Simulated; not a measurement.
**Electron–phonon scattering in ZnPt in the L10 ordering**

The plan: relax ZnPt in the L10 ordering, check its phonons, and, if the lattice is stable, compute its Eliashberg function and ρ(T).

Program: an electronic-structure code. Level of theory: DFT PBEsol, scalar-relativistic, plane waves, PAW. Results are calculated unless marked as measured.

Most raw output is cut from this account.

The structure was built from a prototype and need not be the compound's stable phase.

### Step 1. The structure

Symmetry: P4/mmm, No. 123, tetragonal system. Conventional cell: a = 2.774 Å, b = 2.774 Å, c = 3.923 Å, α = 90.00°, β = 90.00°, γ = 90.00°. Nearest to Pt lie 4 Pt at 2.77 Å and 8 Zn at 2.77 Å. Nearest to Zn lie 4 Zn at 2.77 Å and 8 Pt at 2.77 Å. Farther neighbours are not listed.

Structure file:

```cif
data_structure
_symmetry_space_group_name_H-M 'P4/mmm'
_symmetry_Int_Tables_number 123
_cell_length_a 2.7739
_cell_length_b 2.7739
_cell_length_c 3.9229
_cell_angle_alpha 90.000
_cell_angle_beta 90.000
_cell_angle_gamma 90.000
_cell_volume 30.19
loop_
_atom_site_label
_atom_site_type_symbol
_atom_site_symmetry_multiplicity
_atom_site_Wyckoff_symbol
_atom_site_fract_x
_atom_site_fract_y
_atom_site_fract_z
_atom_site_occupancy
Pt1 Pt 1 a 0.00000 0.00000 0.00000 1
Zn1 Zn 1 d 0.50000 0.50000 0.50000 1
```

### Step 2. Rough relaxation

The start is far from rest, so a relaxation with loose thresholds does the first part.

Contents of input.yaml:

```yaml
crystal:
  lattice:
    - [2.7739, 0.0, 0.0]
    - [0.0, 2.7739, 0.0]
    - [0.0, 0.0, 3.92293]
  atoms:
    - { symbol: Pt, position: [0.0, 0.0, 0.0] }
    - { symbol: Zn, position: [0.5, 0.5, 0.5] }
kpoints:
  mp_grid: { grid: [8, 8, 6] }
hamiltonian:
  xc: pbesol
scf:
  occupations: { method: gaussian, width: 0.1 }
output:
  forces: true
  stress: true
  eigenvalues: true
relax:
  adjacent_minimum: "off"
  f_tol: 0.05
  max_steps: 80
  cell: { stress_tol: 0.5 }
```

Launch:

```sh
dft run input.yaml --threads 4 --pin off --max-ram 8192MiB --backend cpu --events-out ev --progress --plain --runs-dir out
```

Elapsed: 3.9 s, on 4 threads of Arm Neoverse V1, shared host; peak memory 0.34 GiB; 13 s of CPU time.

Relaxation path:

```csv
step,energy less that of the first step (eV),largest force component (eV/Å),pressure (GPa),volume (Å³)
1,0.0000,0.0000,-11.23,30.19
2,-0.1463,0.0000,-1.14,28.26
3,-0.2002,0.0000,0.99,27.81
4,-0.2031,0.0000,-0.10,27.93
5*,-0.2021,0.0000,-0.11,27.93
```

Relaxation steps marked * repeat the geometry before them on a plane-wave basis chosen anew for their cell, so energy and pressure can jump there.

The run keeps the 16 symmetry operations that it works with, so distortions that break them were not tested.

```csv
"conventional cell, symmetrised",before,after,change
a (Å),2.774,2.824,+1.8 %
b (Å),2.774,2.824,+1.8 %
c (Å),3.923,3.502,-10.7 %
volume (Å³/atom),15.09,13.96,-7.5 %
```

Final coordinates:

```xyz
2
Lattice="2.8241 0.0000 0.0000 0.0000 2.8241 0.0000 0.0000 0.0000 3.5018" Properties=species:S:1:pos:R:3 pbc="T T T"
Pt    0.0000    0.0000    0.0000
Zn    1.4121    1.4121    1.7509
```

This step gave:

* pressure: -0.1096 GPa
* volume per atom: 13.96 Å³
* metallic on mesh: yes
* gap on the k-mesh: 0 eV

The largest force is now zero by symmetry and the largest stress component 0.20 GPa.

### Step 3. Relaxing cell and atoms

The structure is brought to rest under this functional.

input.yaml, the sections that differ from step 2:

```yaml
crystal:
  lattice:
    - [2.8241151146, 0.0, 0.0]
    - [0.0, 2.8241151146, 0.0]
    - [0.0, 0.0, 3.5017652847]
  atoms:
    - { symbol: Pt, position: [0.0, 0.0, 0.0] }
    - { symbol: Zn, position: [0.5, 0.5, 0.5] }
kpoints:
  mp_grid: { grid: [10, 10, 8] }
relax:
  adjacent_minimum: "off"
  f_tol: 0.005
  max_steps: 80
  cell: { stress_tol: 0.05 }
# hamiltonian, scf, output: as in step 2
```

It took 5.3 s on 4 threads; peak memory 0.38 GiB.

The steps of the relaxation:

```csv
step,energy less that of the first step (eV),largest force component (eV/Å),pressure (GPa),volume (Å³)
1,0.0000,0.0000,0.00,27.93
2,-0.0001,0.0000,-0.07,27.94
3,-0.0002,0.0000,0.20,27.90
4,-0.0002,0.0000,-0.02,27.92
5,-0.0002,0.0000,-0.02,27.92
```

The log counts 1 steps on a newly chosen plane-wave basis, not all of them marked here; energy and pressure can jump at such steps.

```csv
"conventional cell, symmetrised",before,after,change
a (Å),2.824,2.830,+0.2 %
b (Å),2.824,2.830,+0.2 %
c (Å),3.502,3.487,-0.4 %
volume (Å³/atom),13.96,13.96,-0.0 %
```

The relaxed structure:

```xyz
2
Lattice="2.8299 0.0000 0.0000 0.0000 2.8299 0.0000 0.0000 0.0000 3.4869" Properties=species:S:1:pos:R:3 pbc="T T T"
Pt    0.0000    0.0000    0.0000
Zn    1.4150    1.4150    1.7434
```

This step gave:

* pressure: -0.01750 GPa

The largest force is now zero by symmetry and the largest stress component 0.021 GPa.

### Step 4. Relaxing tightly for phonons

No force is left; the cell is relaxed once more with another smearing and tight thresholds.

input.yaml, the sections that differ from step 3:

```yaml
crystal:
  lattice:
    - [2.8299407208, 0.0, 0.0]
    - [0.0, 2.8299407208, 0.0]
    - [0.0, 0.0, 3.4868535364]
  atoms:
    - { symbol: Pt, position: [0.0, 0.0, 0.0] }
    - { symbol: Zn, position: [0.5, 0.5, 0.5] }
scf:
  occupations: { method: methfessel_paxton, width: 0.2 }
relax:
  adjacent_minimum: "off"
  f_tol: 0.001
  max_steps: 60
  cell: { stress_tol: 0.01 }
# kpoints, hamiltonian, output: as in step 3
```

The job ended after 3.6 s (4 threads; peak memory 0.37 GiB; 13 s of CPU time).

Little changed from the start: no atom moved by 0.005 Å and no cell edge by 0.1 %.

This step gave:

| Property | Result |
| --- | --- |
| pressure | -2.13e-4 GPa |

The largest force is now zero by symmetry and the largest stress component 5.3e-4 GPa, small enough for phonons.

### Step 5. Phonons by linear response: q 2×2×2, k 6×6×4

Couplings are defined for a stable lattice alone, so phonons come first.

Contents of input.yaml:

```yaml
crystal:
  lattice:
    - [2.8298058657, 0.0, 0.0]
    - [0.0, 2.8298058657, 0.0]
    - [0.0, 0.0, 3.4867502183]
  atoms:
    - { symbol: Pt, position: [0.0, 0.0, 0.0] }
    - { symbol: Zn, position: [0.5, 0.5, 0.5] }
kpoints:
  mp_grid: { grid: [6, 6, 4] }
hamiltonian:
  xc: pbesol
scf:
  occupations: { method: methfessel_paxton, width: 0.2 }
output:
  eigenvalues: true
phonons:
  method: dfpt
  qmesh: [2, 2, 2]
  temperatures: { t_max: 1000, t_step: 50 }
  qpath:
    path:
      - [[0.0, 0.0, 0.0], [0.0, 0.5, 0.0], [0.5, 0.5, 0.0], [0.0, 0.0, 0.0], [0.0, 0.0, 0.5], [0.0, 0.5, 0.5], [0.5, 0.5, 0.5], [0.0, 0.0, 0.5]]
      - [[0.0, 0.5, 0.0], [0.0, 0.5, 0.5]]
      - [[0.5, 0.5, 0.0], [0.5, 0.5, 0.5]]
    npoints: 10
```

Run time: 19 s. Hardware: 4 threads; peak memory 0.45 GiB; 68 s of CPU time.

Numbers from this step:

```yaml
zero_point_energy: 0.05285 eV/cell
share_of_imaginary_modes_in_the_plain_interpolation_between_solved_wavevectors: 0
highest_frequency_solved_or_plainly_interpolated: 224 cm⁻¹
debye_temperature_second_moment: 281 K
```

Solved on the 2×2×2 mesh alone; all other wavevectors are interpolated. Phonon branches along the path, in cm⁻¹:

```csv
point,branch 1,branch 2,branch 3,branch 4,branch 5,branch 6
Γ,0,0,0,159,159,210
halfway,56,64,114,152,188,199
X,85,98,142,161,184,215
halfway,105,112,126,179,192,209
M,112,120,120,173,212,212
halfway,84,92,127,173,191,194
Γ,0,0,0,159,159,210
halfway,52,52,85,153,153,216
Z,78,78,119,144,144,222
halfway,75,87,97,140,189,219
R,43,95,98,134,214,224
halfway,75,124,130,164,204,213
A,103,157,157,189,189,192
halfway,69,98,127,166,187,213
Z,78,78,119,144,144,222
jump to X,85,98,142,161,184,215
halfway,76,90,123,138,211,214
R,43,95,98,134,214,224
jump to M,112,120,120,173,212,212
halfway,107,136,136,183,204,204
A,103,157,157,189,189,192
```

Lowest modes at the softest wavevector of the mesh. The modes at q = (0.000, 0.500, 0.500) (shares of kinetic energy by element, %):

```csv
mode,frequency (cm⁻¹),Pt %,Zn %
1,43.3,78,22
2,94.8,100,0
3,97.7,62,38
4,134.5,0,100
5,214.4,22,78
6,224.0,38,62
```

Displacements in mode 1 (43.3 cm⁻¹), the largest set to 1, in the home cell:
```
Pt1 0.00 0.00 1.00
Zn2 0.00 0.93 0.00
```

Displacements in mode 6 (224.0 cm⁻¹), the largest set to 1, in the home cell:
```
Pt1  0.00  0.45  0.00
Zn2  0.00  0.00 -1.00
```

Among the solved wavevectors the lowest mode, translations apart, is 43.3 cm⁻¹, so these are real on this k mesh.

### Step 6. Electron–phonon run: q 2×2×2, k 6×6×4, scattering 8×8×8

A first run on coarse meshes.

Edit input.yaml of step 5 so:

```diff
@@ -26 +26,5 @@
     npoints: 10
+  electrical_resistivity:
+    mesh: [8, 8, 8]
+    temperatures: [20.0, 50.0, 77.0, 100.0, 150.0, 200.0, 300.0, 400.0, 600.0, 800.0]
+  electron_occupations: "off"
```

Wall time 36 s (4 threads); peak memory 0.53 GiB; 2.1 min of CPU time.

Numbers from this step:

| Quantity | Value |
| --- | --- |
| resistivity at 300 K | 3.85 μΩ cm, mean of the axes |
| coupling constant λ | 0.1422 |
| density of states at the Fermi level | 0.192 states/eV a spin and cell |
| log mean phonon energy ħω_log | 12.95 meV |
| transport coupling constant λ_tr | 0.1377, 0.1377, 0.1721 (xx, yy, zz) |
| Drude plasma energy | 5.868, 5.868, 8.496 eV (xx, yy, zz) |
| resistivity times mean free path | 16.2, 16.2, 8.269 × 10⁻¹⁶ Ω m² (xx, yy, zz) |
| second-moment phonon energy ħω₂ | 15.53 meV, from the broadened α²F curve |
| coupling λ by branch | 0.0478, 0.0295, 0.0272, 0.0131, 0.0124, 0.0122 (branches by rank of frequency) |

The Eliashberg function α²F has structure finer than the step of the table below, so its rows give means over 0.5 meV, whole bins alone (the curve runs from 0.108 to 27.7 meV). Peaks (meV: height): α²F 8.35: 0.0633, 10.96: 0.0683, 15.73: 0.107, 19.63: 0.0468, 22.02: 0.0577, 23.32: 0.0609, 25.71: 0.106; α²F tr 8.35: 0.0814, 10.96: 0.0729, 15.73: 0.139, 22.02: 0.0643, 25.71: 0.096.

Eliashberg function α²F against phonon energy; means over each step:

```csv
phonon energy (meV),α²F,α²F tr
1.5,0,0
2.0,6.0e-5,0
2.5,1.8e-4,2.9e-5
3.0,3.4e-4,1.0e-4
3.5,7.4e-4,1.7e-4
4.0,0.00176,4.6e-4
4.5,0.00281,8.6e-4
5.0,0.00378,0.00138
5.5,0.00499,0.00220
6.0,0.00746,0.00451
6.5,0.0125,0.0102
7.0,0.0243,0.0255
7.5,0.0399,0.0467
8.0,0.0548,0.0680
8.5,0.0609,0.0781
9.0,0.0512,0.0618
9.5,0.0456,0.0504
10.0,0.0461,0.0490
10.5,0.0537,0.0560
11.0,0.0664,0.0701
11.5,0.0662,0.0688
12.0,0.0589,0.0651
12.5,0.0581,0.0685
13.0,0.0601,0.0699
13.5,0.0570,0.0647
14.0,0.0492,0.0575
14.5,0.0540,0.0668
15.0,0.0663,0.0868
15.5,0.0920,0.122
16.0,0.0647,0.0804
16.5,0.0275,0.0305
17.0,0.0169,0.0159
17.5,0.0146,0.0115
18.0,0.0153,0.0110
18.5,0.0183,0.0134
19.0,0.0241,0.0171
19.5,0.0391,0.0246
20.0,0.0371,0.0238
20.5,0.0332,0.0218
21.0,0.0341,0.0235
21.5,0.0364,0.0307
22.0,0.0531,0.0569
22.5,0.0462,0.0421
23.0,0.0506,0.0392
23.5,0.0521,0.0436
24.0,0.0359,0.0348
24.5,0.0423,0.0421
25.0,0.0594,0.0589
25.5,0.0926,0.0862
26.0,0.0979,0.0849
26.5,0.0597,0.0489
27.0,0.0362,0.0306
```

Some states were left unconverged by the eigensolver. By its own test the run is not converged in the mesh. λ = 0.142 and 3.85 μΩ cm at 300 K. The run's own test puts 93 % between its two finest meshes on the component of the resistivity at 300 K that moves most, so it is not converged. By the run's own test λ moves by 172 % between its two finest scattering meshes.

### Step 7. Resistivity: q 2×2×2, k 8×8×6, scattering 12×12×12

The next rung changes the k mesh of the density and its response; the scattering mesh, which samples the Fermi surface.

Edit input.yaml of step 6 so:

```diff
@@ -9,3 +9,3 @@
 kpoints:
-  mp_grid: { grid: [6, 6, 4] }
+  mp_grid: { grid: [8, 8, 6] }
 hamiltonian:
@@ -27,4 +27,3 @@
   electrical_resistivity:
-    mesh: [8, 8, 8]
+    mesh: [12, 12, 12]
     temperatures: [20.0, 50.0, 77.0, 100.0, 150.0, 200.0, 300.0, 400.0, 600.0, 800.0]
-  electron_occupations: "off"
```

Run time: 75 s. Hardware: 4 threads; peak memory 0.59 GiB.

This step gave:

```yaml
zero_point_energy: 0.05199 eV/cell
highest_frequency_solved_or_plainly_interpolated: 224.5 cm⁻¹
debye_temperature_second_moment: 277 K
resistivity_at_300_k: 3.399 μΩ cm, mean of the axes
coupling_constant_lambda: 0.1488
density_of_states_at_the_fermi_level: 0.2103 states/eV a spin and cell
log_mean_phonon_energy_omega_log: 12.28 meV
transport_coupling_constant_lambda_tr: 0.1463, 0.1463, 0.1676 (xx, yy, zz)
drude_plasma_energy: 6.552, 6.552, 8.689 eV (xx, yy, zz)
resistivity_times_mean_free_path: 13.47, 13.47, 7.966 × 10⁻¹⁶ Ω m² (xx, yy, zz)
second_moment_phonon_energy_omega: 14.82 meV, from the broadened α²F curve
coupling_lambda_by_branch: 0.0511, 0.0337, 0.0286, 0.0122, 0.0116, 0.0116 (branches by rank of frequency)
```

Some points of the scattering mesh along the symmetry lines, up to three branches each (those of largest λ), at most 39 rows; the frequencies are those of the scattering step, which can differ from the solved and plainly interpolated ones; single rows converge slowly. Mode couplings:

```csv
q1,q2,q3,branch,ħω (meV),λ_q,half width (meV)
0,0.5,0,2,11.81,0.0304,0.0028
0,0.5,0,4,19.34,0.035,0.00865
0,0.5,0,6,25.35,0.0567,0.0241
0.5,0.5,0,2,14.03,0.048,0.00624
0.5,0.5,0,3,14.03,0.048,0.00624
0.5,0.5,0,4,21.01,0.0242,0.00706
0,0,0.0833,1,2.26,0.0538,1.82e-4
0,0,0.0833,2,2.26,0.0538,1.82e-4
0,0,0.0833,3,3.83,0.087,8.44e-4
0,0.0833,0.5,2,9.99,0.0181,0.00119
0,0.0833,0.5,3,13.04,0.0614,0.00689
0,0.0833,0.5,6,27.71,0.0356,0.018
0.0833,0.5,0.5,1,6.8,0.0134,4.10e-4
0.0833,0.5,0.5,2,11.96,0.0564,0.00533
0.0833,0.5,0.5,3,12.19,0.0424,0.00417
0.4167,0.4167,0.5,1,11.23,0.0116,9.67e-4
0.4167,0.4167,0.5,4,22.7,0.0143,0.00486
0.4167,0.4167,0.5,5,23.22,0.0145,0.00518
0,0.5,0.0833,2,11.52,0.0536,0.00471
0,0.5,0.0833,4,18.45,0.0336,0.00754
0,0.5,0.0833,6,25.42,0.0494,0.0211
0.5,0.5,0,2,14.03,0.048,0.00624
0.5,0.5,0,3,14.03,0.048,0.00624
0.5,0.5,0,4,21.01,0.0242,0.00706
0.5,0.5,0.5,1,12.01,0.00787,7.50e-4
0.5,0.5,0.5,4,23.04,0.0165,0.00578
0.5,0.5,0.5,5,23.04,0.0165,0.00578
```

By its own test the run is not converged in the mesh. λ = 0.149 and 3.40 μΩ cm at 300 K, against 0.142 and 3.85 in the run with q 2×2×2, k 6×6×4, scattering 8×8×8 (+4.6 % and -11.7 %). The run's own test puts 56 % between its two finest meshes on the component of the resistivity at 300 K that moves most, more than that change.

### Step 8. Coupling and resistivity: mass of Zn set to 58.842 u, other temperatures

In the harmonic theory a mass change moves the frequencies and leaves λ of an element unchanged.

Edit input.yaml of step 7 so:

```diff
@@ -9,3 +9,3 @@
 kpoints:
-  mp_grid: { grid: [8, 8, 6] }
+  mp_grid: { grid: [6, 6, 4] }
 hamiltonian:
@@ -27,3 +27,5 @@
   electrical_resistivity:
-    mesh: [12, 12, 12]
-    temperatures: [20.0, 50.0, 77.0, 100.0, 150.0, 200.0, 300.0, 400.0, 600.0, 800.0]
+    mesh: [8, 8, 8]
+    temperatures: [100.0, 300.0, 500.0, 700.0, 900.0, 1100.0, 1300.0]
+  electron_occupations: "off"
+  masses: [{ species: Zn, mass: 58.842 }]
```

Elapsed: 38 s, on 4 threads; peak memory 0.54 GiB.

Numbers from this step:

```yaml
zero_point_energy: 0.05458 eV/cell
highest_frequency_solved_or_plainly_interpolated: 233.5 cm⁻¹
debye_temperature_second_moment: 291 K
resistivity_at_300_k: 3.842 μΩ cm, mean of the axes
coupling_constant_lambda: 0.1422
density_of_states_at_the_fermi_level: 0.192 states/eV a spin and cell
log_mean_phonon_energy_omega_log: 13.19 meV
transport_coupling_constant_lambda_tr: 0.1377, 0.1377, 0.1721 (xx, yy, zz)
drude_plasma_energy: 5.868, 5.868, 8.496 eV (xx, yy, zz)
resistivity_times_mean_free_path: 16.2, 16.2, 8.269 × 10⁻¹⁶ Ω m² (xx, yy, zz)
second_moment_phonon_energy_omega: 16.02 meV, from the broadened α²F curve
coupling_lambda_by_branch: 0.0478, 0.0294, 0.0277, 0.0125, 0.0124, 0.0124 (branches by rank of frequency)
```

The Eliashberg function α²F has structure finer than the step of the table below, so its rows give means over 1 meV, whole bins alone (the curve runs from 0.113 to 28.8 meV). Peaks (meV: height): α²F 8.5: 0.0644, 11.2: 0.0697, 15.9: 0.110, 20.7: 0.0479, 23.2: 0.0586, 24.3: 0.0628, 27.0: 0.100; α²F tr 8.5: 0.0828, 11.2: 0.0736, 15.9: 0.146, 23.2: 0.0661, 26.8: 0.0881.

Eliashberg function α²F against phonon energy; means over each step:

```csv
phonon energy (meV),α²F,α²F tr
1,0,0
2,7.5e-5,0
3,3.7e-4,9.0e-5
4,0.00166,4.7e-4
5,0.00373,0.00132
6,0.00732,0.00440
7,0.0230,0.0238
8,0.0522,0.0641
9,0.0547,0.0670
10,0.0475,0.0506
11,0.0644,0.0671
12,0.0599,0.0654
13,0.0577,0.0669
14,0.0497,0.0568
15,0.0578,0.0730
16,0.0776,0.102
17,0.0227,0.0242
18,0.0113,0.00880
19,0.0123,0.00959
20,0.0256,0.0174
21,0.0347,0.0219
22,0.0323,0.0224
23,0.0461,0.0464
24,0.0526,0.0434
25,0.0435,0.0410
26,0.0589,0.0597
27,0.0911,0.0803
28,0.0478,0.0395
```

Some states were left unconverged by the eigensolver. By its own test the run is not converged in the mesh. λ = 0.142 and 3.84 μΩ cm at 300 K, against 0.142 and 3.85 in the run with q 2×2×2, k 6×6×4, scattering 8×8×8 (+0.0 % and -0.2 %). By the run's own test λ moves by 172 % between its two finest scattering meshes.

### Step 9. Electron–phonon run: mass of Pt set to 204.838 u

Edit input.yaml of step 8 so:

```diff
@@ -28,4 +28,4 @@
     mesh: [8, 8, 8]
-    temperatures: [100.0, 300.0, 500.0, 700.0, 900.0, 1100.0, 1300.0]
+    temperatures: [20.0, 50.0, 77.0, 100.0, 150.0, 200.0, 300.0, 400.0, 600.0, 800.0]
   electron_occupations: "off"
-  masses: [{ species: Zn, mass: 58.842 }]
+  masses: [{ species: Pt, mass: 204.838 }]
```

Wall time 38 s (4 threads); peak memory 0.52 GiB; 2.3 min of CPU time.

Numbers from this step:

- zero point energy: 0.05235 eV/cell
- highest frequency, solved or plainly interpolated: 222 cm⁻¹
- Debye temperature (second moment): 279 K
- resistivity at 300 K: 3.853 μΩ cm, mean of the axes
- log mean phonon energy ħω_log: 12.74 meV
- second-moment phonon energy ħω₂: 15.37 meV, from the broadened α²F curve
- coupling λ by branch: 0.0478, 0.0292, 0.0277, 0.0128, 0.0124, 0.0123 (branches by rank of frequency)

The Eliashberg function α²F has structure finer than the step of the table below, so its rows give means over 0.5 meV, whole bins alone (the curve runs from 0.108 to 27.4 meV). Peaks (meV: height): α²F 8.28: 0.064, 10.86: 0.0693, 15.37: 0.111, 19.67: 0.0501, 22.04: 0.0585, 23.33: 0.0625, 25.69: 0.105; α²F tr 8.28: 0.0827, 10.86: 0.0735, 15.37: 0.149, 22.04: 0.0654, 25.69: 0.0943.

Eliashberg function α²F against phonon energy; means over each step:

```csv
phonon energy (meV),α²F,α²F tr
1.0,0,0
1.5,1.4e-5,0
2.0,9.2e-5,0
2.5,1.8e-4,3.4e-5
3.0,3.6e-4,1.0e-4
3.5,8.1e-4,1.8e-4
4.0,0.00194,5.2e-4
4.5,0.00298,9.2e-4
5.0,0.00397,0.00147
5.5,0.00543,0.00252
6.0,0.00834,0.00538
6.5,0.0146,0.0129
7.0,0.0288,0.0316
7.5,0.0445,0.0529
8.0,0.0587,0.0739
8.5,0.0589,0.0750
9.0,0.0487,0.0567
9.5,0.0458,0.0496
10.0,0.0487,0.0511
10.5,0.0609,0.0637
11.0,0.0678,0.0707
11.5,0.0629,0.0666
12.0,0.0559,0.0649
12.5,0.0589,0.0690
13.0,0.0582,0.0663
13.5,0.0505,0.0569
14.0,0.0491,0.0583
14.5,0.0573,0.0717
15.0,0.0785,0.105
15.5,0.0878,0.115
16.0,0.0393,0.0467
16.5,0.0194,0.0199
17.0,0.0139,0.0121
17.5,0.0132,0.00990
18.0,0.0149,0.0110
18.5,0.0167,0.0127
19.0,0.0239,0.0168
19.5,0.0402,0.0248
20.0,0.0336,0.0217
20.5,0.0328,0.0212
21.0,0.0330,0.0232
21.5,0.0364,0.0311
22.0,0.0532,0.0573
22.5,0.0457,0.0409
23.0,0.0544,0.0424
23.5,0.0500,0.0432
24.0,0.0372,0.0369
24.5,0.0464,0.0471
25.0,0.0662,0.0658
25.5,0.0953,0.0874
26.0,0.0909,0.0769
26.5,0.0546,0.0447
27.0,0.0301,0.0253
```

Some states were left unconverged by the eigensolver. By its own test the run is not converged in the mesh. λ = 0.142 and 3.85 μΩ cm at 300 K, against 0.142 and 3.85 in the run with q 2×2×2, k 6×6×4, scattering 8×8×8 (+0.0 % and +0.1 %). By the run's own test λ moves by 171 % between its two finest scattering meshes.

[end of part 1 of 2]

[Logs are printed without paths, hosts, clocks, repeated set-up lines and the standing remarks that a program may print on its own settings, such as how far it seeks lower states.]

[Hosts, paths, dates, database ids (printed as entryN), source tags and the programs' standing remarks are cut or masked in the printed files.]
